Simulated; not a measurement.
## Y2NOF MXene monolayer: dipole of the cell against applied field, fitted and tested on a withheld row

System: Y2NOF MXene monolayer, 1 F, 2 Y, 1 N and 1 O in the cell. Cell as run: a = 3.480, b = 3.480, c = 22.728 Å, angles 90.0, 90.0, 120.0°, 5 atoms. From the study “Y2NOF MXene monolayer in a perpendicular field”.

Method: plane-wave DFT, PBEsol-D3(BJ), built-in PAW; response to a field along the normal, atoms held. The program's warnings: vacuum below Fermi and xc potential rough in thin density. Semilocal functionals give gaps that are too small, and excitons are not included. Spin-orbit coupling is left out.

The table, with one value held back:

| applied field (V/Å) | dipole of the cell (e·Å) |
| --- | --- |
| -0.25 | -0.1330 |
| -0.03 | -0.0688 |
| 0 | -0.0600 |
| 0.03 | -0.0513 |
| 0.15 | ? |
| 0.25 | 0.0128 |

Q: What dipole of the cell should the row at applied field = 0.15 V/Å hold? Fit a suitable law to the other rows.

**Law.** In a weak field the induced dipole is proportional to the field, so the points should lie on a straight line whose intercept is the permanent dipole. In symbols, p = c0 + c1 F, with dipole of the cell in e·Å.

**Fit.** Least squares on 5 rows: the means are 0 for F and -0.06006 for the value; the sums about the means are Sxx = 0.1268 and Sxy = 0.036975. So c1 = Sxy/Sxx = 0.291601 and c0 = -0.06006 − c1 × 0 = -0.06006.

| applied field (V/Å) | computed | fit | computed − fit |
| --- | --- | --- | --- |
| -0.25 | -0.1330 | -0.13296 | -0.00004 |
| -0.03 | -0.0688 | -0.06881 | 0.00001 |
| 0 | -0.0600 | -0.06006 | 0.00006 |
| 0.03 | -0.0513 | -0.05131 | 0.00001 |
| 0.25 | 0.0128 | 0.01284 | -0.00004 |

The slope, 0.292 e Å²/V, is the response of the cell; times 14.40 eV Å it is a polarisability volume α of 4.2 Å³. Over the cell's area of 10.48 Å², 4πα/A = 5.03 Å, which in a slab model is d (1 − 1/ε).

**Prediction.** At applied field = 0.15 V/Å the law predicts -0.01632 e·Å. The computed value is -0.0163 e·Å, within one unit of its last digit of the prediction. The row lies between fitted rows, so this is an interpolation. The miss is of the size of the rounding of the printed values.

Wall times in the study that this comes from, which may hold more runs than are used here (PBEsol-D3(BJ), Y2NOF, 5 atoms, k-mesh 18×18×1, cutoff 420 eV), all on 2 threads of Arm Neoverse V1, shared host:

| run | runs | wall time |
| --- | --- | --- |
| SCF, bands and DOS | 2 | 40 to 47 s each |
| SCF and bands | 4 | 26 to 30 s each |

[Hosts, paths, dates, database ids (printed as entryN), source tags and the programs' standing remarks are cut or masked in the printed files.]

[Maps of the electrostatic potential energy from the program leave out the sawtooth potential of an applied field or a dipole correction, so their vacuum need not be flat; planar profiles and work functions include it.]
